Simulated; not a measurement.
# CF (chair-type functionalised monolayer): G0W0 under other settings

Aim: change settings of a G0W0 run on CF (chair-type functionalised monolayer) and see what moves.

Program: an electronic-structure code. Level of theory: G0W0 on PBE, plane waves, PAW; PAW set soft_1. Results are calculated unless marked as measured.

In doubt: GW ran without a cut-off Coulomb interaction for the vacuum (step 4), so the values of those runs are not to be relied on.

**1. The starting structure**

The cell holds 4 atoms: 2 C and 2 F. Its edges and angles: a = 2.606 Å, b = 2.606 Å, c = 29.700 Å, α = 90.0°, β = 90.0°, γ = 120.0°. Vacuum lies along c.

The structure was relaxed with PBE. The runs that relaxed it are not among those shown. The Coulomb interaction is cut off across the vacuum.

**2. The base run: 6×6×1 mesh, 212 empty bands, screening to 66 eV, PAW set soft_1 files**

G0W0 replaces the xc potential by the self-energy, built once from these orbitals. Only a window of levels is corrected, while the sums run over the empty bands that the input names. This step takes PAW set soft_1 files.

input.yaml

```yaml
crystal:
  lattice:
    - [2.6060243883, 0.0, 0.0]
    - [-1.3030121942, 2.2568833232, 0.0]
    - [0.0, 0.0, 29.7]
  atoms:
    - { symbol: C, position: [0.3333333333, 0.6666666667, 0.5082879052] }
    - { symbol: C, position: [0.6666666667, 0.3333333333, 0.4917120948] }
    - { symbol: F, position: [0.3333333333, 0.6666666667, 0.554508007] }
    - { symbol: F, position: [0.6666666667, 0.3333333333, 0.445491993] }
  periodic: [true, true, false]
kpoints:
  mp_grid: { grid: [6, 6, 1] }
hamiltonian:
  xc: pbe
  pseudopotentials: { kind: paw, paw: { folder: soft_1 } }
scf:
  occupations: { method: fixed }
gw:
  n_empty_bands: 212
  ecut_chi: 66.0
  qp_bands: [v2, c2]
  qp_kpoints: band_edges
  screening: { model: contour_deformation }
```

Launch:

```bash
> dft run input.yaml --threads 3 --pin off --max-ram 92160MiB --backend cuda --events-out ev --progress --plain --runs-dir out --devices 1 --max-vram 13GiB
```

Numbers of over 12 decimals in the logs are rounded to 6 here.

Log:

```text
GPUs: using 1 of 1 available (devices: 1).
Engine: dft, x86_64-unknown-linux-gnu
Pseudopotentials: kind: paw
Pseudopotential: C, paw, valence charge 4, recommended cutoff 420 eV (normal), soft_1/C.paw
Pseudopotential: F, paw, valence charge 7, recommended cutoff 420 eV (normal), soft_1/F.paw
Functional definition: PBE
  parameter kappa = 0.804
  parameter beta = 0.066725
  exchange = pbe_x(kappa = kappa, mu = beta*pi^2/3)
  correlation = pbe_c(beta = beta)
device memory: the entry about to start is reckoned to put 1.3 GiB on a device that reports 44.8 GiB free (of which the cap on the GPU budget leaves the run 13.0 GiB)
GPU FFT provider: cuFFT
GPU libraries: cuBLAS 13.8.2, cuFFT 12.4.0, cuSOLVER 12.3.4
Crystal: 4 atoms, lattice volume = 174.680 Å³
Basis set: ecut = 420 eV, 3513 PW (Γ)
Bands: 15, of which v1, the nominal top of the filled ones, is band 11 counted from 1 (10 counted from 0)
Symmetry: 12 space group operations
Space group: P-3m1 (ITA 164), of the structure as read, at distance tolerance 5.6e-5 Å
k-points: 7 of 36
Non-local potential: C, projectors of the file, l = 0: 2, l = 1: 2, l = 2: 1
Non-local potential: F, projectors of the file, l = 0: 2, l = 1: 2, l = 2: 1
PAW form: soft (Blöchl's): semilocal exchange-correlation on the pseudo side does not see the compensation charge
PAW one-centre angular grid: C, 110 points (default); XC on 64 Gauss nodes
PAW one-centre angular grid: F, 110 points (default); XC on 64 Gauss nodes
Initial density: superposition of atomic densities (neutral atoms: chi_scale 0, normalization atom)
Initial wavefunctions: pseudopotential atomic-orbital guess
GPU buffer pool allocated for 64800 grid points (all kernels)
GPU transforms: local potential and band sums: pruned to the plane-wave sphere, on 18×18×200
Functional: x = pbe(κ = 0.804, μ = 0.219515), c = pbe(β = 0.066725)
SCF iter   1: F=—  HF=-2117.065330 eV  |F-HF|=—  |Δ(HF+E_count)|=         —  Δρ=5.68e-2  dr2=2.57e0  ethr=3.10e-3  ⟨swp⟩=6.4  Hψ=650  notcnv=0  defer=13
preconditioner: auto → Resta (q_TF=auto, 1.932 Å⁻¹)  ε∞=1.5  [insulator: Δε(μ)=3.714 eV  Ē_g=18.722 eV  n_scr=18 (ndim 8)  ℏωp=13.2 eV  f_vac=0.794  ε∞_Penn≈1.5  vacuum switching on, ρ_ref=2.5e-2 e/Å³]
SCF iter   2: F=—  HF=-2116.414804 eV  |F-HF|=—  |Δ(HF+E_count)|=   6.51e-1  Δρ=2.67e-2  dr2=4.77e-1  ethr=3.10e-3  ⟨swp⟩=2.9  Hψ=290  notcnv=0  defer=12
SCF iter   3: F=—  HF=-2116.332845 eV  |F-HF|=—  |Δ(HF+E_count)|=   8.20e-2  Δρ=1.11e-2  dr2=1.22e-1  ethr=2.17e-3  ⟨swp⟩=3.3  Hψ=253  notcnv=0  defer=12
SCF iter   4: F=—  HF=-2116.313294 eV  |F-HF|=—  |Δ(HF+E_count)|=   1.96e-2  Δρ=1.48e-3  dr2=1.38e-3  ethr=5.57e-4  ⟨swp⟩=3.9  Hψ=276  notcnv=0  defer=13
[...]
Σ components = -2116.313868   (vs F -2116.313868, Δ=0.00e0)
--- Band table (eV; the first three rows and the last of 7) ---
  k-point 0: bands = [... 7 lower, -10.8198, -10.8198, -7.7134, -7.7134, -4.5094, -0.3501, -0.3501, -0.3020]
  k-point 1: bands = [... 7 lower, -11.2561, -10.9215, -9.1433, -8.2394, -3.4543, -0.2099 (-0.2099°), 0.4932, 0.7228]
  k-point 2: bands = [... 7 lower, -11.9810, -11.1567, -11.0242, -8.8945, -2.5427, 0.4000, 2.0916, 3.0510]
  k-point 6: bands = [... 7 lower, -12.7243, -11.3606, -11.3606, -10.6861, 1.2069, 1.2069, 3.2453, 4.6731]
  ° read free of the cell's end (the report's vacuum.weakly_bound_levels)
--- G₀W₀: contour deformation, 6 samples at zero and on the imaginary axis and 2 off it, 36 q-points, 212 empty bands' worth ---
  eigenvalues of the whole cell's RPA ε∞ on this k-mesh (on a slab, of 1 + 4πα/V) = 1.1135, 1.4271, 1.4271; static W/v taken at q = 0 is 0.783869
  gw.qp_kpoints: band_edges: 5 of 7 stored k-points solved, in 1 pass; an edge of the gap read off the rows below is read off those points alone
    valence top: of the k-points left out ik 4 came nearest to being solved in a further pass, in band 11 (counted from 1, as in the quasiparticle table): it holds the edge there only if its correction is more favourable than any solved in that band by at least 1.508 eV; those differ by 0.965 eV
    conduction bottom: of the k-points left out ik 4 came nearest to being solved in a further pass, in band 12 (counted from 1, as in the quasiparticle table): it holds the edge there only if its correction is more favourable than any solved in that band by at least 2.363 eV; those differ by 0.800 eV
  `?` marks the rows in doubt; gw_qp.tsv's column doubts and the gw_qp event give each row's grounds
    ik  band        ε_KS         Σx   Σc(E_QP)       V_xc       Z   E_QP_lin       E_QP  E_QP is
     0    10     -7.7134   -25.6209     3.1735   -21.1049  0.8294    -9.0718    -9.0559  root
     0    11     -7.7134   -25.6209     3.1735   -21.1049  0.8294    -9.0718    -9.0559  root
     0    12     -4.5094   -10.9706    -3.4978   -16.6123  0.8502    -2.3213    -2.3654  root
     0    13     -0.3501   -10.2751    -4.1383   -16.8807  0.8344     2.1938     2.1172  root
     1    10     -9.1433   -27.8611     4.1047   -21.9541  0.8183   -10.9830   -10.9456  root
     1    11     -8.2394   -26.9136     3.6299   -21.7347  0.8249    -9.8118    -9.7882  root
     1    12     -3.4543   -11.3144    -3.6355   -17.2261  0.8453    -1.1215    -1.1781  root
     1    13     -0.2099    -8.8541    -3.7867   -14.8133  0.8477     2.0123     1.9626  root
[...]
3    10    -11.2782   -32.5360     5.9605   -24.0766  0.7949   -13.8860   -13.7771  root ?
     3    11     -9.1323   -29.0499     4.4378   -22.7055  0.8168   -11.0814   -11.0388  root
     3    12     -2.2815    -8.8097    -4.0613   -14.9230  0.8441    -0.1856    -0.2294  root
     3    13      1.0080   -12.7359    -4.7750   -20.2786  0.8218     3.9078     3.7758  root ?
     6    10    -11.3606   -30.6591     5.4189   -22.8716  0.8007   -13.8222   -13.7292  root
     6    11    -10.6861   -29.6536     5.1185   -22.2275  0.8054   -13.0756   -12.9937  root
     6    12      1.2069   -11.8973    -5.0560   -19.8053  0.8160     4.2175     4.0590  root ?
     6    13      1.2069   -11.8973    -5.0560   -19.8053  0.8160     4.2175     4.0590  root ?
[key lines of the parts left out:]
SCF converged after 7 iterations
Free energy (F): -2116.313868 eV
Fermi energy:    -7.713409 eV
```

Run time: 10 s. Hardware: 1 × NVIDIA H100 80GB HBM3 (shared by 6 runs) with 3 threads of AMD EPYC 7R13 (Zen 3), shared host; peak memory 1.1 GiB; 12 s of CPU time.

This step gave:

```
bands summed                                 : 223
plane waves in the screening matrix          : 213
q-points in the mesh                         : 36
G0W0 gap on the mesh                         : 6.690 eV
k of the valence top                         : 0, 0, 0
k of the conduction bottom                   : 0, 0, 0
starting gap on the mesh                     : 3.204 eV
Z at the valence top                         : 0.8294
Z at the conduction bottom                   : 0.8502
least direct G0W0 gap on the computed points : 6.690 eV
```

The gap on the mesh goes from 3.20 eV to 6.69 eV, a correction of +3.49 eV. Between the two edge states, bare exchange in place of the xc potential would open the gap by 10.16 eV, and correlation takes back 6.67 eV.

**3. Variant: taller cell**

The cell differs from the one that the last finished run ended in (c 29.700 → 41.700 Å).

input.yaml, the sections that differ from step 2:

```yaml
crystal:
  lattice:
    - [2.6060243883, 0.0, 0.0]
    - [-1.3030121942, 2.2568833232, 0.0]
    - [0.0, 0.0, 41.7]
  atoms:
    - { symbol: C, position: [0.3333333333, 0.6666666667, 0.5059028965] }
    - { symbol: C, position: [0.6666666667, 0.3333333333, 0.4940971035] }
    - { symbol: F, position: [0.3333333333, 0.6666666667, 0.5388222496] }
    - { symbol: F, position: [0.6666666667, 0.3333333333, 0.4611777504] }
  periodic: [true, true, false]
gw:
  n_empty_bands: 298
  ecut_chi: 66.0
  qp_bands: [v2, c2]
  qp_kpoints: band_edges
  screening: { model: contour_deformation }
# kpoints, hamiltonian, scf: as in step 2
```

Log:

```text
GPUs: using 1 of 1 available (devices: 1).
[...]
GPU FFT provider: cuFFT
GPU libraries: cuBLAS 13.8.2, cuFFT 12.4.0, cuSOLVER 12.3.4
Crystal: 4 atoms, lattice volume = 245.258 Å³
Basis set: ecut = 420 eV, 4921 PW (Γ)
Bands: 15, of which v1, the nominal top of the filled ones, is band 11 counted from 1 (10 counted from 0)
[... 1 set-up line as in the run before ...]
[...]
k-points: 7 of 36
[...]
GPU buffer pool allocated for 93312 grid points (all kernels)
[...]
SCF iter   1: F=—  HF=-2117.066507 eV  |F-HF|=—  |Δ(HF+E_count)|=         —  Δρ=4.79e-2  dr2=2.57e0  ethr=3.10e-3  ⟨swp⟩=6.7  Hψ=656  notcnv=0  defer=12
[...]
SCF iter   7: F=-2116.314041 eV  HF=-2116.314041 eV  |F-HF|=9.20e-9  |Δ(HF+E_count)|=   2.87e-6  Δρ=6.41e-6  dr2=5.15e-8  ethr=4.55e-10  ⟨swp⟩=12.9  Hψ=776  notcnv=0
SCF 1 converged in 7 iterations: F = -2116.314041 eV  dr2 = 5.15e-8
[...]
NSCF: frozen V_eff on 7 k-points
[...]
G₀W₀ screening: q 1/7
[... further progress lines ...]
SCF converged after 7 iterations
Free energy (F): -2116.314041 eV
[...]
Internal energy: -2116.314041 eV  (E = F + TS)
E sigma→0 (E₀):  -2116.314041 eV
Fermi energy:    -7.713108 eV
[...]
--- Band table (eV; the first three rows and the last of 7) ---
  k-point 0: bands = [... 7 lower, -10.8197, -10.8197, -7.7131, -7.7131, -4.5093, -0.3497, -0.3497, -0.3012]
  k-point 1: bands = [... 7 lower, -11.2560, -10.9214, -9.1431, -8.2392, -3.4541, -0.2096 (-0.2096°), 0.4946, 0.7056]
  k-point 2: bands = [... 7 lower, -11.9809, -11.1566, -11.0241, -8.8943, -2.5425, 0.4002, 2.0917, 3.0489]
  k-point 6: bands = [... 7 lower, -12.7242, -11.3605, -11.3605, -10.6859, 1.2072, 1.2072, 3.2455, 4.6734]
  ° read free of the cell's end (the report's vacuum.weakly_bound_levels)
[...]
0    10     -7.7131   -25.6204     3.1709   -21.1045  0.8294    -9.0740    -9.0580  root
     0    11     -7.7131   -25.6204     3.1709   -21.1045  0.8294    -9.0740    -9.0580  root
     0    12     -4.5093   -10.9702    -3.5005   -16.6118  0.8502    -2.3242    -2.3682  root
     0    13     -0.3497   -10.2750    -4.1403   -16.8806  0.8344     2.1920     2.1156  root
     1    10     -9.1431   -27.8607     4.1022   -21.9540  0.8184   -10.9852   -10.9477  root
     1    11     -8.2392   -26.9132     3.6273   -21.7347  0.8249    -9.8140    -9.7903  root
     1    12     -3.4541   -11.3140    -3.6384   -17.2256  0.8453    -1.1245    -1.1809  root
     1    13     -0.2096    -8.8582    -3.7905   -14.8199  0.8476     2.0112     1.9616  root
[...]
3    10    -11.2780   -32.5360     5.9580   -24.0765  0.7949   -13.8888   -13.7795  root ?
     3    11     -9.1321   -29.0496     4.4351   -22.7055  0.8169   -11.0840   -11.0412  root
     3    12     -2.2813    -8.8096    -4.0641   -14.9230  0.8441    -0.1883    -0.2320  root
     3    13      1.0082   -12.7356    -4.7783   -20.2784  0.8218     3.9040     3.7726  root ?
     6    10    -11.3605   -30.6590     5.4165   -22.8715  0.8007   -13.8247   -13.7314  root
     6    11    -10.6859   -29.6534     5.1162   -22.2272  0.8054   -13.0778   -12.9958  root
     6    12      1.2072   -11.8971    -5.0595   -19.8050  0.8160     4.2132     4.0556  root ?
     6    13      1.2072   -11.8971    -5.0595   -19.8050  0.8160     4.2132     4.0556  root ?
```

It took 35 s on 1 × NVIDIA H100 80GB HBM3 (shared by 6 runs) with 3 threads; peak memory 1.3 GiB; 49 s of CPU time.

The G0W0 gap on the mesh is 6.690 eV.

Against the base:

```
        setting  base  variant
    empty bands   212      298
cell height (Å)  29.7     41.7
```

```
                                    quantity  variant   base
                    starting gap on the mesh    3.204  3.204
                        G0W0 gap on the mesh    6.690  6.690
least direct G0W0 gap on the computed points    6.690  6.690
                        Z at the valence top    0.829  0.829
                  Z at the conduction bottom    0.850  0.850
```

**4. Variant: repeated sheets, Coulomb interaction not cut**

The cell differs from the one that the last finished run ended in (c 41.700 → 11.200 Å).

input.yaml, the sections that differ from step 3:

```yaml
crystal:
  lattice:
    - [2.6060243883, 0.0, 0.0]
    - [-1.3030121942, 2.2568833232, 0.0]
    - [0.0, 0.0, 11.2]
  atoms:
    - { symbol: C, position: [0.3333333333, 0.6666666667, 0.5219777485] }
    - { symbol: C, position: [0.6666666667, 0.3333333333, 0.4780222515] }
    - { symbol: F, position: [0.3333333333, 0.6666666667, 0.6445435542] }
    - { symbol: F, position: [0.6666666667, 0.3333333333, 0.3554564458] }
  periodic: [true, true, true]
gw:
  n_empty_bands: 80
  ecut_chi: 66.0
  qp_bands: [v2, c2]
  qp_kpoints: band_edges
  screening: { model: contour_deformation }
# kpoints, hamiltonian, scf: as in step 3
```

Log:

```text
GPUs: using 1 of 1 available (devices: 1).
[...]
GPU FFT provider: cuFFT
GPU libraries: cuBLAS 13.8.2, cuFFT 12.4.0, cuSOLVER 12.3.4
Crystal: 4 atoms, lattice volume = 65.873 Å³
Basis set: ecut = 420 eV, 1327 PW (Γ)
Bands: 15, of which v1, the nominal top of the filled ones, is band 11 counted from 1 (10 counted from 0)
[... 1 set-up line as in the run before ...]
[...]
k-points: 7 of 36
[...]
GPU buffer pool allocated for 24300 grid points (all kernels)
[...]
SCF iter   1: F=—  HF=-2117.064528 eV  |F-HF|=—  |Δ(HF+E_count)|=         —  Δρ=9.25e-2  dr2=2.58e0  ethr=3.10e-3  ⟨swp⟩=4.7  Hψ=504  notcnv=0  defer=11
[...]
SCF iter   7: F=-2116.313869 eV  HF=-2116.313869 eV  |F-HF|=1.14e-8  |Δ(HF+E_count)|=   1.55e-6  Δρ=1.30e-5  dr2=6.87e-8  ethr=4.55e-10  ⟨swp⟩=6.1  Hψ=523  notcnv=0
SCF 1 converged in 7 iterations: F = -2116.313869 eV  dr2 = 6.87e-8
[...]
G₀W₀ screening: q 1/7
[... further progress lines ...]
[...]
SCF converged after 7 iterations
Free energy (F): -2116.313869 eV
[...]
Internal energy: -2116.313869 eV  (E = F + TS)
E sigma→0 (E₀):  -2116.313869 eV
Fermi energy:    -1.255033 eV
[...]
--- Band table (eV; the first three rows and the last of 7) ---
  k-point 0: bands = [... 7 lower, -4.3617, -4.3617, -1.2550, -1.2550, 1.9508, 5.9454, 6.1084, 6.1084]
  k-point 1: bands = [... 7 lower, -4.7979, -4.4633, -2.6850, -1.7810, 3.0061, 6.2530, 6.7659, 7.7047]
  k-point 2: bands = [... 7 lower, -5.5229, -4.6986, -4.5660, -2.4362, 3.9158, 6.8621, 8.4611, 9.8117]
  k-point 6: bands = [... 7 lower, -6.2660, -4.9023, -4.9023, -4.2277, 7.6651, 7.6651, 9.7038, 11.1316]
[...]
bands read: the sum over 91 bands ends inside a degenerate multiplet in 1 slot, whose members it reads at an even weight; the widest, k=6: bands 91 to 92 (counted from 1) at 1/2 each
[...]
0    10     -1.2550   -25.6396     3.3457   -21.1047  0.8255    -2.4566    -2.4443  root
     0    11     -1.2550   -25.6396     3.3457   -21.1047  0.8255    -2.4566    -2.4443  root
     0    12      1.9508   -10.9411    -3.6209   -16.6376  0.8459     4.0675     4.0265  root
     0    13      5.9454    -0.9685    -1.3150    -2.6036  0.9368     6.2660     6.2655  root
     1    10     -2.6850   -27.8861     4.2738   -21.9539  0.8144    -4.3744    -4.3433  root
     1    11     -1.7810   -26.9346     3.8010   -21.7341  0.8210    -3.1993    -3.1804  root
     1    12      3.0061   -11.2883    -3.7566   -17.2543  0.8410     5.2679     5.2154  root
     1    13      6.2530    -8.7175    -3.8492   -14.6380  0.8432     8.3641     8.3243  root
[...]
3    11     -2.6739   -29.0741     4.6051   -22.7050  0.8129    -4.4736    -4.4379  root
     3    12      4.1769    -8.8059    -4.1442   -14.9232  0.8404     6.1897     6.1500  root
     3    13      7.4661   -12.6996    -4.8757   -20.2783  0.8179    10.2891    10.1692  root ?
     6    10     -4.9023   -30.6877     5.5751   -22.8710  0.7965    -7.2225    -7.1438  root
     6    11     -4.2277   -29.6877     5.2834   -22.2268  0.8016    -6.4760    -6.4053  root
     6    12      7.6651   -11.8580    -5.1500   -19.8048  0.8119    10.6048    10.4619  root ?
     6    13      7.6651   -11.8580    -5.1500   -19.8048  0.8119    10.6048    10.4619  root ?
```

It took 11 s on 1 × NVIDIA H100 80GB HBM3 (shared by 6 runs) with 3 threads; peak memory 1 GiB.

Against the base:

```
        setting               base  variant
    empty bands                212       80
cell height (Å)               29.7     11.2
Coulomb cut-off  across the vacuum     none
```

```
                                    quantity  variant   base
                    starting gap on the mesh    3.206  3.204
                        G0W0 gap on the mesh    6.471  6.690
least direct G0W0 gap on the computed points    6.471  6.690
                        Z at the valence top    0.826  0.829
                  Z at the conduction bottom    0.846  0.850
```

**5. Summary of results**

```yaml
base: 6.69 eV, 10 s
taller_cell: 6.69 eV, 35 s
repeated_sheets_coulomb_interaction_not_cut: 6.47 eV, 11 s
```

**Reading.** Taller cell: the gap moves by −0.001 eV and the time by a factor of 3.5. The variant differs from the base in empty bands and cell height together, so the change can't be laid to one of them. Repeated sheets, Coulomb interaction not cut: the gap moves by −0.22 eV; such settings are too crude to quote. The variant differs from the base in empty bands, cell height and Coulomb cut-off together, so the change can't be laid to one of them. All runs here use a coarse mesh and modest cutoffs; they test settings and are not final values. The mesh in the plane is coarse for a sheet; gap and any exciton binding can still move on denser ones.

[Paths, hosts, dates, memory and timing lines, banners, echoed tables and standing remarks are left out of the program output.]

[Logs are printed without paths, hosts, clocks, repeated set-up lines and the standing remarks that a program may print on its own settings, such as how far it seeks lower states.]

[Runs of the session that timed out or met a known fault of the program may be left out.]

[Cells called generated may have been cut or substituted from an entry of the Crystallography Open Database or the Materials Project.]

[Hosts, paths, dates, database ids (printed as entryN), source tags and the programs' standing remarks are cut or masked in the printed files.]
